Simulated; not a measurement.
# Charge state 0 of V_N-V_Al in AlN (F-43m), part 3 of 3

One charge state (0) of a complex in AlN (F-43m), run in a cell of 54 host atoms with 1 N and 1 Al taken out.

Plane-wave PAW DFT, r2SCAN, HSE06 and PBE0; relaxation and single points of a defect supercell.

So far: The structure; Geometry, r2SCAN; Geometry, HSE06.

**4. Single point**

Level of this step: plane-wave PAW DFT, HSE06; single point of a supercell; PAW set soft_1.

Defect states can disperse in a cell of this size, so the energy is taken again at a 2×2×2 shifted mesh, on the relaxed structure. This run also reports how far each state near the gap is spread, and the spin density at the nuclei.

The sampling is now a 2×2×2 shifted mesh.

Input file q0_M2.hyb/input.yaml:

```yaml
crystal:
  checkpoint: "../q0_M2.hrelax.run"
  host: checkpoint
basis:
  ecutwfc: 420
  xc_grid: 2
hamiltonian:
  xc: hse06
  pseudopotentials: { kind: paw, paw: { folder: soft_1 } }
kpoints:
  mp_grid: { grid: [2, 2, 2], shift: [0.5, 0.5, 0.5] }
magnetization:
  spin_polarized: true
  initial_magnetization: 2
  spin_locking: { lock_magnetization: hard }
scf:
  occupations: { method: fixed }
  max_iter: 100
output:
  forces: true
  charged_corrections:
    epsilon: 4.64
    static_epsilon: 8.51
    defect_position: [0.375, 0.375, 0.541667]
  eigenvalues: true
  eigenstates: { localisation: true }
  populations: true
  efg: {}
  write_density: true
  write_potential: true
  volumetric_format: npy
checkpoint:
  read: "../q0_M2.hrelax.run"
  write: "../q0_M2.hyb.run"
  compress: false
  write_wavefunctions: false
  write_every: 100000
```

Started as:

```sh
$ dft run input.yaml --threads 8 --pin off --max-ram 18841MiB --backend cpu --events-out ev --progress --plain --runs-dir out
```

Numbers of over 12 decimals in the logs are rounded to 6 here.

What it wrote:

```text
[...]
Warning: checkpoint.read: spin seed differs: saved <digest>, current <digest>; [...]
[...]
Crystal: 52 atoms, lattice volume = 563.102 Å³
Basis set: ecut = 420 eV, 10969 PW (Γ), exchange–correlation on 128×128×128 points (8 copies of the dense FFT grid, shifted against one another)
Bands: 157, of which v1, the nominal top of the filled ones, is band 104 counted from 1 (103 counted from 0)
Symmetry: 1 space group operations
[...]
k-points: 4 of 8 (time reversal used)
[...]
Stability of the state it starts from, as read at its close in the collinear treatment: not read, because the functional holds exact exchange (a hybrid, or Hartree-Fock), whose exchange loop this test does not read (fock_operator); its run was given moments
[...]
Frozen-core exchange: fock
[...]
atom  43  Al V_zz =    +2.857172   η = 0.2465   by run symmetry: allowed
[...]
atom  44  N  V_zz =    +1.087023   η = 0.3057   by run symmetry: allowed
[...]
--- Band table (eV; the first three rows and the last of 8) ---
[...]
[... further k-points left out ...]
--- Löwdin populations: 52 sites ---
  site symbol       q [e]    m [muB]
     0     Al      1.9011    -0.0001
     1      N      6.0377    -0.0019
  [... 7 atoms left out ...]
     9      N      6.0234     0.0018
  [... 1 atom left out ...]
    11      N      5.8545     0.5750
  [... 9 atoms left out ...]
    21      N      6.0234     0.0018
  [... 1 atom left out ...]
    23      N      5.8553     0.5731
  [... 2 atoms left out ...]
    26     Al      2.1185     0.0199
    27      N      5.7969     0.7041
  [... 2 atoms left out ...]
    30     Al      2.1231     0.0194
  [... 6 atoms left out ...]
    37      N      6.0229     0.0030
  [... 4 atoms left out ...]
    42     Al      2.1232     0.0194
    43      N      6.0240     0.0023
  [... 8 atoms left out ...]
  spilling = 0.008082 (of n_electrons = 208.000000)
[key lines of the parts left out:]
Magnetization: 2.0000 μB (105.0000 up, 103.0000 down)
Free energy (F): -24032.933219 eV
Fermi energy:    7.457467 (↑ 6.858884, ↓ 7.457467) eV
```

Wall time 5.4 min (8 threads of Arm Neoverse V2, shared host); peak memory 7.8 GiB; 41 min of CPU time.

In the SCF lines HF is the Harris–Foulkes energy and dr2 the Hartree energy of the density residual, in eV; the loop may stop once dr2 is under the threshold and the program's other checks hold. Hψ counts applications of the Hamiltonian.

Under HSE06 at a 2×2×2 shifted mesh the largest force component on this structure is 0.17 eV/Å, so it isn't at rest in these settings.

From eigenstates.tsv, first k-point; energies on the run's zero. The participation number counts the atoms that a state is spread over, of 52; bands count from 0.

```
spin  band  energy (eV)  occupation  participation  largest share on  share
down    97        5.250        1.00           26.0               N26   0.07
down    98        5.298        1.00           24.0               N52   0.09
down    99        5.420        1.00           31.4               N50   0.05
down   100        5.427        1.00           27.2               N34   0.06
down   101        6.345        1.00            7.5               N24   0.22
down   102        6.774        1.00           10.0              Al31   0.17
down   103        8.236        0.00            3.1               N28   0.55
down   104        8.265        0.00            3.7               N12   0.37
down   105       10.972        0.00           18.7              Al31   0.12
down   106       11.312        0.00           23.6              Al27   0.12
down   107       11.482        0.00           47.4               Al3   0.03
  up    99        5.170        1.00           27.3               N52   0.08
  up   100        5.305        1.00           12.6               N28   0.21
  up   101        5.335        1.00           28.1               N14   0.06
  up   102        5.409        1.00           29.2               N34   0.06
  up   103        5.710        1.00            6.1               N24   0.26
  up   104        6.577        1.00            8.3              Al31   0.19
  up   105       10.905        0.00           17.3              Al27   0.13
  up   106       11.261        0.00           19.7              Al27   0.13
  up   107       11.439        0.00           47.5               Al3   0.03
  up   108       11.654        0.00           43.4              Al27   0.05
  up   109       11.697        0.00           37.2              Al31   0.07
```

Under HSE06 at the first k-point of a 2×2×2 shifted mesh, the highest filled state is spin down, spread over 10 of 52 atoms, and the lowest empty one, 1.46 eV above it, is spin down, spread over 3 of 52 atoms.

Valence electrons by atom (Löwdin), nearest atoms first, with the excess over far atoms of the same element, which can also hold differences between inequivalent host sites (the log counts sites from 0):

```
atom  distance from the centre (Å)  electrons  excess
Al27                          2.35      2.119   0.216
Al43                          2.35      2.123   0.220
Al31                          2.36      2.123   0.220
 N24                          2.56      5.855  -0.175
 N12                          2.56      5.854  -0.176
 N28                          2.62      5.797  -0.234
 N22                          3.21      6.023  -0.007
 N38                          3.21      6.023  -0.008
```

The largest moments in the atoms' spheres: N28 0.47, N12 0.39, N24 0.39, N46 0.05, N34 0.05, N52 0.04 μB.

Isotropic hyperfine couplings from the contact spin densities (Fermi contact term with core polarisation, no dipolar part), the largest:

```
atom  isotope  distance from the centre (Å)  contact spin density (e/Å³)  A (MHz)
 N12      14N                          2.56                        0.530     12.7
 N24      14N                          2.56                        0.529     12.7
 N28      14N                          2.62                        0.524     12.6
Al25     27Al                          3.94                       -0.145    -12.5
Al33     27Al                          3.25                       -0.142    -12.3
Al45     27Al                          3.24                       -0.142    -12.3
 Al7     27Al                          3.92                       -0.128    -11.1
Al19     27Al                          3.91                       -0.128    -11.1
Al17     27Al                          3.23                       -0.115    -10.0
Al39     27Al                          3.22                       -0.115     -9.9
```

Spin density in the ac plane at fractional y = 0.375, through the centre, with atoms of Al and N within 0.45 Å of it.

Ten even steps from '_' (-0.01 e/Å³) to '@' (0.49 e/Å³), each cell a mean:
```
____________________________________________________
____________________________________________________
____________________________________________________
..________________..__....________________________..
....==--..________::++::::..______________________..
..__**%%--________::##@@::..________________________
____::++--..________::++--__________________________
______....____________....__________________________
____________________________________________________
____________________________________________________
____________________________________________________
____________________________________________________
____________________________________________________
____________________________________________________
____________________________________________________
____________________________________________________
____________________________________________________
____________________________________________________
____________________________________________________
____________________________________________________
____________________________________________________
____________________________________________________
____________________________________________________
____________________________________________________
```
Columns run along a (9.3 Å), rows up along c (9.3 Å). Atoms in or near the plane, at fractional coordinates: Al at (0.00, 0.00), N at (0.08, 0.09), Al at (0.00, 0.33), N at (0.09, 0.42), Al at (0.00, 0.67), N at (0.06, 0.76), Al at (0.33, 0.01), N at (0.42, 0.08), Al at (0.34, 0.33), N at (0.43, 0.76), Al at (0.67, 0.00), N at (0.75, 0.08), Al at (0.66, 0.33), N at (0.75, 0.42) and more.

Electrostatic potential energy in the ac plane at fractional y = 0.375, through the centre, with atoms of Al and N within 0.45 Å of it. With pseudopotentials it is smooth inside the atoms' cores, unlike the true potential.

Ten even steps from '_' (-28 eV) to '@' (13 eV), each cell a mean:
```
%%++**%%@@%%**++%%##++##%%%%##++**%%**++##%%%%##++##
++++++%%@@@@%%**++++++**%%@@%%##++++++++##%%@@%%**++
****##%%@@@@@@%%##****##%%@@@@%%##**++**##%%@@@@%%##
**==**%%@@@@@@@@@@##++++##@@@@@@@@%%****##%%@@@@@@%%
==__..**@@@@@@@@@@%%--__::##%%%%%%%%==__::##%%%%%%%%
**::__::%%@@@@@@@@@@++..__==##****##==____--####****
++++====%%@@@@@@@@@@@@**==++**++++++**==..::**++++++
##++##%%@@@@@@@@@@@@@@@@%%%%**++####++**######++**%%
%%++**%%@@@@@@@@@@@@@@@@@@@@##++**%%**++##%%%%##++##
++++++%%@@@@@@@@@@@@@@@@@@@@%%##++++++++##%%@@%%**++
**++**%%@@@@@@@@@@@@@@@@@@@@@@%%##**++**##%%@@@@%%##
##++**%%@@@@@@@@@@@@@@@@@@@@@@@@%%%%**++##%%@@@@%%%%
##::..--%%%%%%%%%%@@@@@@@@%%%%%%%%##--__::##%%%%%%%%
##--____==##**++**%%@@@@@@%%**++**##==____--##******
++++--..--**++++++++##@@@@%%++==++++**--..--**++++++
##++****####++**%%**++%%%%%%**++%%##++**######++**%%
%%++**%%%%%%**++%%%%++**%%%%##++##%%**++%%%%%%**++##
++++++%%%%@@%%**++++++**%%%%%%**++++++++##%%@@%%**++
**++**%%%%@@%%%%##++++##%%@@@@%%##**++**##%%@@@@%%##
##++**%%@@@@@@@@%%##++**%%@@@@@@%%%%**++##%%@@@@@@%%
##::__--%%%%%%%%%%++....++%%%%%%%%%%--__::##%%%%%%%%
##::____==##********..__..**##****##==____--##******
++++--..==**++++++++++::::++**++++++**==..--**++++++
##++########++##%%****######**++%%%%++**######++**%%
```
Columns run along a (9.3 Å; values clipped at the 3rd and 97th percentile), rows up along c (9.3 Å). Atoms in or near the plane, at fractional coordinates: Al at (0.00, 0.00), N at (0.08, 0.09), Al at (0.00, 0.33), N at (0.09, 0.42), Al at (0.00, 0.67), N at (0.06, 0.76), Al at (0.33, 0.01), N at (0.42, 0.08), Al at (0.34, 0.33), N at (0.43, 0.76), Al at (0.67, 0.00), N at (0.75, 0.08), Al at (0.66, 0.33), N at (0.75, 0.42) and more.

Valence density in the ac plane at fractional y = 0.375, through the centre, with atoms of Al and N within 0.45 Å of it. It is the smooth field of the valence electrons, not physical close to the nuclei.

Values in e/Å³, 13 rows by 16 columns, each cell a mean:
```
0.2 0.2 0.2 0.2 0.1 0.1 0.2 0.2 0.2 0.2 0.1 0.2 0.2 0.2 0.2 0.2
0.8 0.6 0.2 0.1 0.1 0.4 0.9 0.5 0.1 0.1 0.4 0.7 0.4 0.1 0.1 0.4
1.7 2.2 0.6 0.1 0.1 0.3 1.6 2.1 0.7 0.2 0.4 1.7 2.2 0.7 0.2 0.4
0.7 1.6 0.8 0.2 0.0 0.1 0.4 1.3 1.0 0.3 0.2 1.0 2.1 1.4 0.4 0.2
0.1 0.3 0.3 0.1 0.0 0.0 0.0 0.2 0.3 0.2 0.1 0.2 0.4 0.5 0.3 0.1
0.4 0.3 0.1 0.1 0.0 0.0 0.0 0.0 0.1 0.1 0.3 0.4 0.3 0.1 0.1 0.2
1.1 1.8 0.7 0.2 0.1 0.1 0.1 0.1 0.1 0.1 0.5 1.5 1.4 0.4 0.1 0.3
0.8 2.5 2.0 0.6 0.2 0.1 0.2 0.2 0.2 0.1 0.3 1.5 2.7 1.3 0.3 0.2
0.2 0.6 0.8 0.5 0.2 0.1 0.2 0.2 0.2 0.1 0.1 0.3 0.8 0.7 0.4 0.1
0.2 0.2 0.2 0.1 0.2 0.2 0.2 0.2 0.1 0.2 0.2 0.2 0.2 0.2 0.1 0.2
0.9 1.1 0.4 0.1 0.2 0.6 1.2 0.6 0.2 0.1 0.4 1.1 0.8 0.2 0.1 0.3
1.1 2.7 1.7 0.4 0.2 0.7 2.3 2.3 0.7 0.2 0.4 1.7 2.7 1.1 0.3 0.2
0.4 1.1 1.3 0.6 0.2 0.2 0.8 1.4 0.9 0.3 0.1 0.6 1.4 1.1 0.4 0.1
```
Columns run along a (9.3 Å), rows up along c (9.3 Å). Atoms in or near the plane, at fractional coordinates: Al at (0.00, 0.00), N at (0.08, 0.09), Al at (0.00, 0.33), N at (0.09, 0.42), Al at (0.00, 0.67), N at (0.06, 0.76), Al at (0.33, 0.01), N at (0.42, 0.08), Al at (0.34, 0.33), N at (0.43, 0.76), Al at (0.67, 0.00), N at (0.75, 0.08), Al at (0.66, 0.33), N at (0.75, 0.42) and more.

**5. Single point, PBE0**

PBE0 on the same structure is run to see how far the result rests on the functional.

q0_M2.hyb2/input.yaml, as its differences from q0_M2.hyb/input.yaml of step 4:

```diff
@@ -7,3 +7,3 @@
 hamiltonian:
-  xc: hse06
+  xc: pbe0
   pseudopotentials: { kind: paw, paw: { folder: soft_1 } }
@@ -25,11 +25,5 @@
   eigenvalues: true
-  eigenstates: { localisation: true }
-  populations: true
-  efg: {}
-  write_density: true
-  write_potential: true
-  volumetric_format: npy
 checkpoint:
   read: "../q0_M2.hrelax.run"
-  write: "../q0_M2.hyb.run"
+  write: "../q0_M2.hyb2.run"
   compress: false
```

What it wrote:

```text
[...]
Warning: checkpoint.read: hamiltonian.xc differs: saved hse06, current pbe0; the SCF iterates under this deck's functional from the saved state
Warning: checkpoint.read: where the exact-exchange loop starts from the saved orbitals it accepts no state on its first cycle, because this run solves another Hamiltonian than the state is shown to have been converged in: a small first step does not show that [...]
[...]
Crystal: 52 atoms, lattice volume = 563.102 Å³
Basis set: ecut = 420 eV, 10969 PW (Γ), exchange–correlation on 128×128×128 points (8 copies of the dense FFT grid, shifted against one another)
Bands: 157, of which v1, the nominal top of the filled ones, is band 104 counted from 1 (103 counted from 0)
Symmetry: 1 space group operations
[...]
k-points: 4 of 8 (time reversal used)
[...]
Frozen-core exchange: fock
[...]
--- Forces (eV/Å), atoms counted from 1 ---
  atom   1  Al     0.03622432     0.03741278     0.05224022
  atom   2  N     -0.02338489    -0.02392765    -0.09593376
  [... 7 atoms left out ...]
  atom  10  N     -0.03084737     0.01164568     0.00119499
  [... 1 atom left out ...]
  atom  12  N     -0.11813839     0.12856160    -0.01504591
  [... 9 atoms left out ...]
  atom  22  N      0.01227797    -0.03204155     0.00106070
  [... 1 atom left out ...]
  atom  24  N      0.12921475    -0.11871252    -0.01487632
  [... 2 atoms left out ...]
  atom  27  Al    -0.06751743    -0.06693666     0.04576975
  atom  28  N     -0.11901289    -0.11916424    -0.19520187
  [... 2 atoms left out ...]
  atom  31  Al     0.00929169    -0.06480380     0.08421767
  [... 6 atoms left out ...]
  atom  38  N      0.01101768    -0.05251471     0.03730305
  [... 4 atoms left out ...]
  atom  43  Al    -0.06497182     0.01053029     0.08370977
  atom  44  N     -0.03302943    -0.06200386    -0.07197630
  [... 8 atoms left out ...]
  max |Σ_I F_I| component: 3.13e-4 eV/Å
--- Band table (eV; the first three rows and the last of 8) ---
[...]
[... further k-points left out ...]
[key lines of the parts left out:]
Magnetization: 2.0000 μB (105.0000 up, 103.0000 down)
Free energy (F): -24038.984169 eV
Fermi energy:    7.141886 (↑ 6.531095, ↓ 7.141886) eV
```

Wall time 5.6 min (8 threads); peak memory 9.1 GiB.

Under PBE0 at a 2×2×2 shifted mesh the largest force component on this structure is 0.20 eV/Å, so it isn't at rest in these settings. Filled and empty levels lie 0.99 eV apart.

The largest moments in the atoms' spheres: N28 0.48, N12 0.40, N24 0.40, N46 0.05, N34 0.05, N52 0.04 μB.

**6. Results**

| Property | Result |
| --- | --- |
| charge | 0 |
| total moment | 2.00 μB, locked in the input |
| energy over the lowest state of this charge, uncorrected | 0.28 eV |
| energy gained in the first finished relaxation of this state as set up | 1.81 eV, from the randomly displaced start |
| largest displacement from the ideal sites (HSE06) | 0.25 Å, counted against the far atoms |
| atoms nearest to the centre (HSE06) | Al 2.35, Al 2.35, Al 2.36, N 2.56, N 2.56, N 2.62 Å |
| highest filled state at the first k-point | spin down, spread over 10 of 52 atoms |
| lowest empty state at the first k-point | 1.46 eV above it, spin down, spread over 3 of 52 atoms |
| largest moment in an atom's sphere | 0.47 μB on N28, 2.6 Å from the centre |
| largest moment in an atom's sphere | 0.48 μB on N28, 2.6 Å from the centre |

At charge 0 the cell relaxes by 1.81 eV from its start (a figure that depends in part on that start) in its first finished relaxation; after the last one (HSE06) atoms stand up to 0.25 Å from the ideal sites; at the first k-point the highest filled state is spread over 10 of 52 atoms and the lowest empty one lies 1.46 eV above it. Another run of this charge, with another spin or start, lies 0.28 eV lower under PBE0 at a 2×2×2 shifted mesh, so this is not the ground state. The energy fell by 1.808 eV from the randomly displaced start; against the sites as typed, N28 ends farthest off, by 0.24 Å, once the mean shift is taken out. Under HSE06, from the first step to the last the energy fell by 0.002 eV, and the largest move was 0.009 Å (N12). Under HSE06 at a 2×2×2 shifted mesh the largest force component on this structure is 0.17 eV/Å, so it isn't at rest in these settings. Keep in mind: the structures are those of HSE06; force components of up to 0.20 eV/Å remain in a run at the final settings.

[Logs are printed without paths, hosts, clocks, repeated set-up lines and the standing remarks that a program may print on its own settings, such as how far it seeks lower states.]

[Hosts, paths, dates, database ids (printed as entryN), source tags and the programs' standing remarks are cut or masked in the printed files.]

[A defect's name tells the site on which it was built; relaxed atoms can leave that site.]

[For some hosts the program warned that the k-mesh of the response run may be too coarse for force constants and the static dielectric constant; such warnings are not shown here.]
